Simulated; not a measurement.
# How settings change the result for AlN/GaN superlattice along [0001] (64 atoms), part 2 of 3

Aim: see how far forces, energy, pressure and gap of AlN/GaN superlattice along [0001] (64 atoms) move when the settings change, and what each change costs. A setting counts as converged where the r.m.s. difference of forces stays under 1 % of the r.m.s. force.

Kohn-Sham DFT, PBE, PAW (set soft_2), plane waves.

The cell: 24 Al, 32 N and 8 Ga. The cell is under 6 Å thick along two periodic directions. The host structure and its lattice constant were typed by rule, without a check against the phase diagram.

So far. Step 5 (Cutoff 600 eV): Forces differ from the reference by 0.32 meV/Å r.m.s., 0.044 % of their size, well within a tolerance of 1 %; the energy by -2.8 meV/atom.

## 6. Own harder PAW set (1020 eV)

Another set of potentials is tried, to see how much of the result hangs on them. The valence count goes from 336 to 592 electrons, so the frozen core changes too. Besides, the cutoff goes from 420 to 1020 eV.

This step: Kohn-Sham DFT, PBE, PAW (dft set), plane waves.

input.yaml

```yaml
crystal:
  lattice:
    - [6.378, 0.0, 0.0]
    - [-3.189, 5.52351, 0.0]
    - [0.0, 0.0, 19.94981]
  atoms:
    [... the 64 atom lines of step 2 ...]
kpoints:
  mp_grid: { grid: [3, 3, 1] }
hamiltonian:
  xc: pbe
  pseudopotentials: { kind: paw, source: dft }
scf:
  occupations: { method: fermi_dirac, width: 0.05 }
output:
  forces: true
  stress: true
  populations: true
  dos:
    method: { smearing: { sigma: 0.1 } }
    de: 0.1
    projected:
      site_lists:
        Al: [Al]
        Ga: [Ga]
        "N": ["N"]
        AlN: [0, 1, 2, 3, 4, 5, 6, 7, 8, 9, 10, 11, 16, 17, 18, 19, 20, 21, 22, 23, 24, 25, 26, 27, 32, 33, 34, 35, 36, 37, 38, 39, 40, 41, 42, 43, 48, 49, 50, 51, 52, 53, 54, 55, 56, 57, 58, 59]
        GaN: [12, 13, 14, 15, 28, 29, 30, 31, 44, 45, 46, 47, 60, 61, 62, 63]
  eigenvalues: true
```

Launch:

```console
$ dft run input.yaml --threads 4 --pin off --max-ram 8192MiB --backend cpu --events-out ev --progress --plain --runs-dir out
```

Numbers of over 12 decimals in the logs are rounded to 6 here.

The log of the run:

```text
[...]
Crystal: 64 atoms, lattice volume = 702.811 Å³
Basis set: ecut = 1020 eV, 51979 PW (Γ), exchange–correlation on 150×150×480 points (8 copies of the dense FFT grid, shifted against one another)
Bands: 360, of which v1, the nominal top of the filled ones, is band 296 counted from 1 (295 counted from 0)
Symmetry: 1 space group operations
[...]
k-points: 5 of 9 (time reversal used)
[...]
SCF iter   1: F=—  HF=-138041.263517 eV  |F-HF|=—  |Δ(HF+E_count)|=         —  Δρ=1.15e-1  dr2=9.58e1  ethr=3.10e-3  ⟨swp⟩=7.0  Hψ=7904  notcnv=0  defer=167
[...]
SCF iter  10: F=—  HF=-138016.826569 eV  |F-HF|=—  |Δ(HF+E_count)|=   1.00e-6  Δρ=9.60e-6  dr2=3.79e-7  ethr=2.14e-10  ⟨swp⟩=2.0  Hψ=3023  notcnv=0  defer=290
SCF iter  11: F=-138016.826569 eV  HF=-138016.826569 eV  |F-HF|=6.02e-9  |Δ(HF+E_count)|=   1.14e-8  Δρ=2.59e-6  dr2=2.65e-8  ethr=1.69e-11  ⟨swp⟩=15.0  Hψ=13442  notcnv=0
SCF 1 converged in 11 iterations: F = -138016.826569 eV  dr2 = 2.65e-8
[...]
SCF converged after 11 iterations
Free energy (F): -138016.826569 eV
[...]
Internal energy: -138016.826569 eV  (E = F + TS)
E sigma→0 (E₀):  -138016.826569 eV
Fermi energy:    10.994215 eV
[...]
Σ components = -138016.826569   (vs F -138016.826569, Δ=0.00e0)
--- Forces (eV/Å), atoms counted from 1 ---
  atom   1  Al    -0.12700669    -0.22919243    -0.09664252
  atom   2  N      0.00975260    -0.18220015    -1.63128774
  atom   3  Al    -0.36328417     0.00897085     1.00721970
  atom   4  N     -0.13110583    -0.35275925    -0.35676854
[...]
atom  64  N      0.11379775    -1.14022209     1.27613690
  max |Σ_I F_I| component: 1.71e-4 eV/Å
--- Stress (GPa, compression-positive) ---
       -4.992105      -0.180666      -0.395592
       -0.180666      -4.526970      -0.045914
       -0.395592      -0.045914       8.711081
  P = ⅓ Tr σ = -0.2693 GPa (-2.693 kbar)
--- Band table (eV; the first three rows and the last of 5) ---
[...]
--- Löwdin populations: 64 sites ---
  site symbol       q [e]
     0     Al      9.9611
     1      N      5.9833
     2     Al      9.9484
[...]
63      N      5.8272
  spilling = 0.003002 (of n_electrons = 592.000000)
```

It took 3 min on 4 threads of INTEL XEON PLATINUM 8581C at 2.30GHz (Emerald Rapids), shared host; peak memory 6.6 GiB; 11 min of CPU time.

The program notes that it cut back its work space to fit the memory limit.

Keys that differ from the reference: hamiltonian.pseudopotentials.kind = "paw" and hamiltonian.pseudopotentials.source = "dft".

Forces differ from the reference by 2.5 meV/Å r.m.s., 0.34 % of their size; the pressure by -0.093 GPa and the gap by +0.015 eV. It took 3 min and 11 cycles; the reference's time can't be set against it, since the two runs asked for unlike analyses.

## 7. Functional r2SCAN (500 eV)

The meta-GGA r2SCAN uses the kinetic energy density as well as the density and its gradient. Besides, the cutoff goes from 420 to 500 eV.

This step: Kohn-Sham DFT, r2SCAN, PAW (set soft_2), plane waves.

input.yaml: that of step 6 with these lines changed.

```diff
@@ -10,4 +10,3 @@
 hamiltonian:
-  xc: pbe
-  pseudopotentials: { kind: paw, source: dft }
+  xc: r2scan
 scf:
@@ -19,3 +18,3 @@
   dos:
-    method: { smearing: { sigma: 0.1 } }
+    method: { smearing: { sigma: 0.08 } }
     de: 0.1
```

The log of the run:

```text
[...]
Crystal: 64 atoms, lattice volume = 702.811 Å³
Basis set: ecut = 500 eV, 17911 PW (Γ), exchange–correlation on 192×192×600 points (64 copies of the dense FFT grid, shifted against one another)
Bands: 232, of which v1, the nominal top of the filled ones, is band 168 counted from 1 (167 counted from 0)
Symmetry: 1 space group operations
[...]
k-points: 5 of 9 (time reversal used)
[...]
SCF iter   1: F=—  HF=-55690.238766 eV  |F-HF|=—  |Δ(HF+E_count)|=         —  Δρ=8.64e-3  dr2=4.45e-1  dr2_τ=4.19e0  ethr=1.77e-3  ⟨swp⟩=6.0  Hψ=5028  notcnv=0  defer=126
[...]
SCF iter   8: F=—  HF=-55692.053782 eV  |F-HF|=—  |Δ(HF+E_count)|=   7.58e-8  Δρ=5.40e-6  dr2=2.13e-7  dr2_τ=2.17e-8  ethr=4.67e-10  ⟨swp⟩=2.0  Hψ=1708  notcnv=0  defer=287
SCF iter   9: F=-55692.053782 eV  HF=-55692.053782 eV  |F-HF|=8.26e-9  |Δ(HF+E_count)|=   1.02e-8  Δρ=1.83e-6  dr2=2.07e-8  dr2_τ=1.99e-9  ethr=2.98e-11  ⟨swp⟩=15.2  Hψ=6855  notcnv=0
SCF 1 converged in 9 iterations: F = -55692.053782 eV  dr2 = 2.07e-8
[...]
SCF converged after 9 iterations
Free energy (F): -55692.053782 eV
[...]
Internal energy: -55692.053782 eV  (E = F + TS)
E sigma→0 (E₀):  -55692.053782 eV
Fermi energy:    9.499226 eV
[...]
Σ components = -55692.053782   (vs F -55692.053782, Δ=0.00e0)
--- Forces (eV/Å), atoms counted from 1 ---
  atom   1  Al    -0.13164013    -0.24014382    -0.11206173
  atom   2  N      0.03685445    -0.20440055    -1.65301705
  atom   3  Al    -0.39000141     0.01014101     0.97249969
  atom   4  N     -0.12322453    -0.35229864    -0.31796520
[...]
atom  64  N      0.10052345    -1.16458165     1.24554699
  max |Σ_I F_I| component: 5.66e-4 eV/Å
--- Stress (GPa, compression-positive) ---
      -10.034298      -0.168599      -0.368200
       -0.168597      -9.598146      -0.045578
       -0.368194      -0.045574       4.034110
  P = ⅓ Tr σ = -5.1994 GPa (-51.994 kbar)
--- Band table (eV; the first three rows and the last of 5) ---
[...]
--- Löwdin populations: 64 sites ---
  site symbol       q [e]
     0     Al      1.8691
     1      N      6.0662
     2     Al      1.8586
[...]
63      N      5.8518
  spilling = 0.006012 (of n_electrons = 336.000000)
```

It took 41 s on 4 threads; peak memory 5.1 GiB; 2.7 min of CPU time.

Forces differ from the reference by 23 meV/Å r.m.s., 3.2 % of their size; the pressure by -5.0 GPa and the gap by +0.49 eV.

## 8. Accuracy high

The program's preset is set to high. The cutoff stays at 420 eV, so this doesn't test the plane-wave basis.

This step: Kohn-Sham DFT, PBE, PAW (set soft_2), plane waves.

input.yaml: that of step 7 with these lines changed.

```diff
@@ -10,3 +10,3 @@
 hamiltonian:
-  xc: r2scan
+  xc: pbe
 scf:
@@ -18,3 +18,3 @@
   dos:
-    method: { smearing: { sigma: 0.08 } }
+    method: { smearing: { sigma: 0.15 } }
     de: 0.1
@@ -28 +28,2 @@
   eigenvalues: true
+accuracy: high
```

The log of the run:

```text
[...]
Crystal: 64 atoms, lattice volume = 702.811 Å³
Basis set: ecut = 420 eV, 13759 PW (Γ), exchange–correlation on 100×100×320 points (8 copies of the dense FFT grid, shifted against one another)
Bands: 232, of which v1, the nominal top of the filled ones, is band 168 counted from 1 (167 counted from 0)
Symmetry: 1 space group operations
[...]
k-points: 5 of 9 (time reversal used)
[...]
SCF iter   1: F=—  HF=-55523.109315 eV  |F-HF|=—  |Δ(HF+E_count)|=         —  Δρ=1.36e-3  dr2=6.21e-2  ethr=1.77e-3  ⟨swp⟩=5.8  Hψ=4919  notcnv=0  defer=100
[...]
SCF iter  11: F=—  HF=-55523.097179 eV  |F-HF|=—  |Δ(HF+E_count)|=  2.40e-10  Δρ=1.69e-7  dr2=1.06e-9  ethr=1.95e-12  ⟨swp⟩=2.0  Hψ=1132  notcnv=0
SCF iter  12: F=-55523.097179 eV  HF=-55523.097179 eV  |F-HF|=1.38e-10  |Δ(HF+E_count)|=  1.89e-10  Δρ=6.83e-8  dr2=9.98e-11  ethr=1.00e-12  ⟨swp⟩=3.0  Hψ=2860  notcnv=0
SCF 1 converged in 12 iterations: F = -55523.097179 eV  dr2 = 9.98e-11
[...]
SCF converged after 12 iterations
Free energy (F): -55523.097179 eV
[...]
Internal energy: -55523.097179 eV  (E = F + TS)
E sigma→0 (E₀):  -55523.097179 eV
Fermi energy:    9.464656 eV
[...]
Σ components = -55523.097179   (vs F -55523.097179, Δ=0.00e0)
--- Forces (eV/Å), atoms counted from 1 ---
  atom   1  Al    -0.12743446    -0.22975533    -0.09520224
  atom   2  N      0.01006387    -0.18211987    -1.63175842
  atom   3  Al    -0.36415263     0.00770650     1.00642751
  atom   4  N     -0.13107793    -0.35331700    -0.35599941
[...]
atom  64  N      0.11466570    -1.14414627     1.27522905
  max |Σ_I F_I| component: 2.90e-5 eV/Å
--- Stress (GPa, compression-positive) ---
       -4.904509      -0.180585      -0.397211
       -0.180583      -4.436096      -0.046600
       -0.397203      -0.046587       8.812867
  P = ⅓ Tr σ = -0.1759 GPa (-1.759 kbar)
--- Band table (eV; the first three rows and the last of 5) ---
[...]
--- Löwdin populations: 64 sites ---
  site symbol       q [e]
     0     Al      1.9226
     1      N      6.0205
     2     Al      1.9105
[...]
63      N      5.8052
  spilling = 0.005444 (of n_electrons = 336.000000)
```

Wall time 26 s (4 threads); peak memory 3.5 GiB.

Forces differ from the reference by 0.019 meV/Å r.m.s., 0.0027 % of their size, well within a tolerance of 1 %.

## 9. Support functions medium

The cell is solved in localised support functions. The level medium gives here a grid of 30×30×96 points and a radius of 3.49 Å.

This step: Kohn-Sham DFT, PBE, PAW (set soft_2), localised support functions (medium).

input.yaml, the sections that differ from step 8:

```yaml
scf:
  occupations: { method: fermi_dirac, width: 0.05 }
  eigensolver: { kind: { support_functions: { accuracy: medium } } }
  mixing: { beta: 0.4 }
  max_iter: 150
output:
  forces: true
  stress: true
# crystal, kpoints, hamiltonian: as in step 8
# accuracy: removed
```

The log of the run:

```text
Warning: scf.eigensolver.kind.support_functions: disabling space-group detection — the functions' gradient is summed over unrotated k-points, so no spatial operation reduces the k-mesh or symmetrises the density; time reversal is kept, so that k and −k are solved as one point where they differ and the mesh holds both, and exact exchange and, on two spinor components, a DFT+U term hold to it where the run has them: [...]
settings of this run that can trade accuracy for cost: scf.eigensolver.kind.support_functions [...]
[...]
Crystal: 64 atoms, lattice volume = 702.811 Å³
Basis set: ecut = 420 eV, 13759 PW (Γ), exchange–correlation on 90×90×270 points (8 copies of the dense FFT grid, shifted against one another)
Bands: 202, of which v1, the nominal top of the filled ones, is band 168 counted from 1 (167 counted from 0)
Symmetry: 1 space group operations
k-points: 5 of 9 (time reversal used)
[...]
Eigensolver: Support functions (medium, 30×30×96 points, laid for a spacing of at most 0.212739 Å, radius 3.487078 Å, 2 species' potentials softened for the grid, 3 wholly corrected for its errors in the mean over positions, 3 with the egg-box correction, energy correction by stochastic trace)
[...]
SCF iter   1: F=—  HF=-55525.451864 eV  |F-HF|=—  |Δ(HF+E_count)|=         —  Δρ=1.26e-1  dr2=1.26e2  ethr=1.00e-1
[...]
SCF iter  12: F=—  HF=-55523.278174 eV  |F-HF|=—  |Δ(HF+E_count)|=   1.66e-3  Δρ=2.76e-5  dr2=7.13e-6  ethr=7.49e-9  κ⁻¹=1.3e-6(r=7)
SCF iter  13: F=-55523.279567 eV  HF=-55523.279566 eV  |F-HF|=9.81e-7  |Δ(HF+E_count)|=   1.39e-3  Δρ=1.38e-5  dr2=1.03e-6  ethr=2.12e-9
SCF 1 converged in 13 iterations: F = -55523.310157 eV  dr2 = 1.03e-6
[...]
SCF converged after 13 iterations
Stability not checked: this state was not tested for a lower state beside it, because the mixer in use, unlike msr1, does not test its closes by its own steps (another_mixer; see scf.mixing.algorithm and scf.lower_state_search)
Free energy (F): -55523.310157 eV
[...]
Internal energy: -55523.310157 eV  (E = F + TS)
E sigma→0 (E₀):  -55523.310157 eV
Fermi energy:    9.465439 eV
[...]
Σ components = -55523.310157   (vs F -55523.310157, Δ=0.00e0)
--- Forces (eV/Å), atoms counted from 1 ---
  atom   1  Al    -0.12712834    -0.22923189    -0.09510477
  atom   2  N      0.01132778    -0.18317930    -1.63229243
  atom   3  Al    -0.36414113     0.00714871     1.00561777
  atom   4  N     -0.13159700    -0.35272071    -0.35508555
[...]
atom  64  N      0.11430038    -1.14474209     1.27728735
  max |Σ_I F_I| component: 7.16e-3 eV/Å
--- Stress (GPa, compression-positive) ---
       -4.880339      -0.190878      -0.397588
       -0.190876      -4.425361      -0.046801
       -0.397579      -0.046789       8.821725
  P = ⅓ Tr σ = -0.1613 GPa (-1.613 kbar)
--- Band table (eV; the first three rows and the last of 5) ---
[...]
guard bands above this table: 29 of the run's 202 bands (output.publish_guard_bands: true publishes all)
[...]
```

It took 53 s on 4 threads; peak memory 1.7 GiB; 3.1 min of CPU time.

The program notes that the band table was not solved further than the SCF left it and it switched symmetry off.

Keys that differ from the reference: support_functions.accuracy = "medium", scf.max_iter = 150 and scf.mixing.beta = 0.4.

Forces differ from the reference by 0.77 meV/Å r.m.s., 0.11 % of their size, well within a tolerance of 1 %; the energy by -3.3 meV/atom. It took 53 s and 13 cycles; the reference's time can't be set against it, since the two runs asked for unlike analyses.

## 10. Γ point alone

Γ alone is the cheapest sampling; it is sound only if the cell is large enough.

This step: Kohn-Sham DFT, PBE, PAW (set soft_2), plane waves.

input.yaml, the sections that differ from step 9:

```yaml
kpoints:
  mp_grid: { grid: [1, 1, 1] }
scf:
  occupations: { method: fermi_dirac, width: 0.05 }
output:
  forces: true
  stress: true
  populations: intrinsic
  dos:
    method: { smearing: { sigma: 0.08 } }
    de: 0.1
    projected:
      site_lists:
        Al: [Al]
        Ga: [Ga]
        "N": ["N"]
        AlN: [0, 1, 2, 3, 4, 5, 6, 7, 8, 9, 10, 11, 16, 17, 18, 19, 20, 21, 22, 23, 24, 25, 26, 27, 32, 33, 34, 35, 36, 37, 38, 39, 40, 41, 42, 43, 48, 49, 50, 51, 52, 53, 54, 55, 56, 57, 58, 59]
        GaN: [12, 13, 14, 15, 28, 29, 30, 31, 44, 45, 46, 47, 60, 61, 62, 63]
  eigenvalues: true
# crystal, hamiltonian: as in step 9
```

The log of the run:

```text
[...]
Crystal: 64 atoms, lattice volume = 702.811 Å³
Basis set: ecut = 420 eV, 13759 PW (Γ), exchange–correlation on 90×90×270 points (8 copies of the dense FFT grid, shifted against one another)
Bands: 232, of which v1, the nominal top of the filled ones, is band 168 counted from 1 (167 counted from 0)
Symmetry: 1 space group operations
[...]
k-points: 1
[...]
SCF iter   1: F=—  HF=-55503.398852 eV  |F-HF|=—  |Δ(HF+E_count)|=         —  Δρ=1.75e-2  dr2=1.91e0  ethr=1.77e-3  ⟨swp⟩=5.0  Hψ=936  notcnv=0  defer=35
[...]
SCF iter  10: F=-55502.939528 eV  HF=-55502.939529 eV  |F-HF|=5.16e-8  |Δ(HF+E_count)|=   3.79e-8  Δρ=2.12e-6  dr2=2.50e-8  ethr=2.98e-11  ⟨swp⟩=18.0  Hψ=1539  notcnv=0
SCF 1 converged in 10 iterations: F = -55502.939528 eV  dr2 = 2.50e-8
[...]
SCF converged after 10 iterations
Free energy (F): -55502.939528 eV
[...]
Internal energy: -55502.939528 eV  (E = F + TS)
E sigma→0 (E₀):  -55502.939528 eV
Fermi energy:    9.679260 eV
[...]
--- Forces (eV/Å), atoms counted from 1 ---
  atom   1  Al    -0.12043042    -0.23577097     0.14436869
  atom   2  N      0.05449198    -0.24206947    -1.76019377
  atom   3  Al    -0.38504177     0.02318911     1.23231461
  atom   4  N     -0.11181658    -0.34608023    -0.59471791
  atom   5  Al    -0.36570688     0.16543766     0.33211642
  atom   6  N      0.24064787     0.26551947    -0.99417336
  atom   7  Al     0.19478332    -0.03037867     1.27132302
  atom   8  N     -0.77967778     0.40676294    -0.04059281
  atom   9  Al     0.39108332     0.47011403    -0.11275034
  atom  10  N      0.00638301    -0.38007082    -0.08902512
  atom  11  Al     0.62923097     0.01256891     0.42814656
  atom  12  N     -0.30163315     0.14745776    -2.96995140
  atom  13  Ga     0.71952914     0.57495221     1.93230011
  atom  14  N     -0.25556139    -0.33575176    -0.61675809
[...]
atom  63  Ga    -0.22315746     0.79014676    -0.37699576
  atom  64  N      0.10822749    -1.09106727     1.27840384
  max |Σ_I F_I| component: 9.19e-6 eV/Å
--- Stress (GPa, compression-positive) ---
        0.238827      -0.129838      -0.357754
       -0.129836       0.656554      -0.049250
       -0.357746      -0.049239       2.547209
  P = ⅓ Tr σ = 1.1475 GPa (11.475 kbar)
--- Band table (eV) ---
[...]
--- intrinsic populations: 64 sites ---
  site symbol       q [e]
     0     Al      1.8593
     1      N      6.1496
     2     Al      1.8427
[...]
63      N      5.9108
  spilling = -0.000000 (of n_electrons = 336.000000)
```

Elapsed: 3.5 s, on 4 threads; peak memory 0.94 GiB; 12 s of CPU time.

Forces differ from the reference by 134 meV/Å r.m.s., 18 % of their size, far over a tolerance of 1 %; the energy by +315 meV/atom, the pressure by +1.3 GPa and the gap by -0.14 eV. The setting is coarser than the default on purpose.

## 11. What each setting buys

Each row is set against the plane-wave reference (Kohn-Sham DFT, PBE, PAW (set soft_2), plane waves; r.m.s. force component 0.725 eV/Å). Energies are set beside the reference only for runs with its functional, potentials and electron count. The program adds a Pulay correction for the finite basis to its stress, so pressure follows the cutoff otherwise than in a code without one. Times are for 4 threads of INTEL XEON PLATINUM 8581C at 2.30GHz (Emerald Rapids), shared host. The reference's time includes the DOS, ELF and grids, which some other runs skip.

```
                         run  Δ force, r.m.s. (meV/Å)  share of r.m.s. force (%)  Δ energy (meV/atom)  Δ pressure (GPa)  Δ gap (eV)  cycles   time  host memory (GiB)
                   reference                        -                          -                    -                 -           -       9   36 s                3.4
           functional PBEsol                     36.4                       5.02                    -             -4.04     -0.0575      10   25 s                3.4
               cutoff 250 eV                      129                       17.8                  692              5.28      -0.328      10   13 s                1.9
               cutoff 600 eV                    0.322                     0.0444                -2.85           -0.0147       0.002       9   41 s                5.3
own harder PAW set (1020 eV)                     2.50                      0.345                    -           -0.0934      0.0153      11  3 min                6.6
  functional r2SCAN (500 eV)                     23.2                       3.20                    -             -5.02       0.494       9   41 s                5.1
               accuracy high                    0.019                     0.0027                    0            1.0e-4           0      12   26 s                3.5
    support functions medium                    0.773                      0.107                -3.33            0.0146      0.0033      13   53 s                1.7
               Γ point alone                      134                       18.5                  315              1.32      -0.138      10  3.5 s               0.94
```

[end of part 2 of 3]

[Logs are printed without paths, hosts, clocks, repeated set-up lines and the standing remarks that a program may print on its own settings, such as how far it seeks lower states.]

[Hosts, paths, dates, database ids (printed as entryN), source tags and the programs' standing remarks are cut or masked in the printed files.]
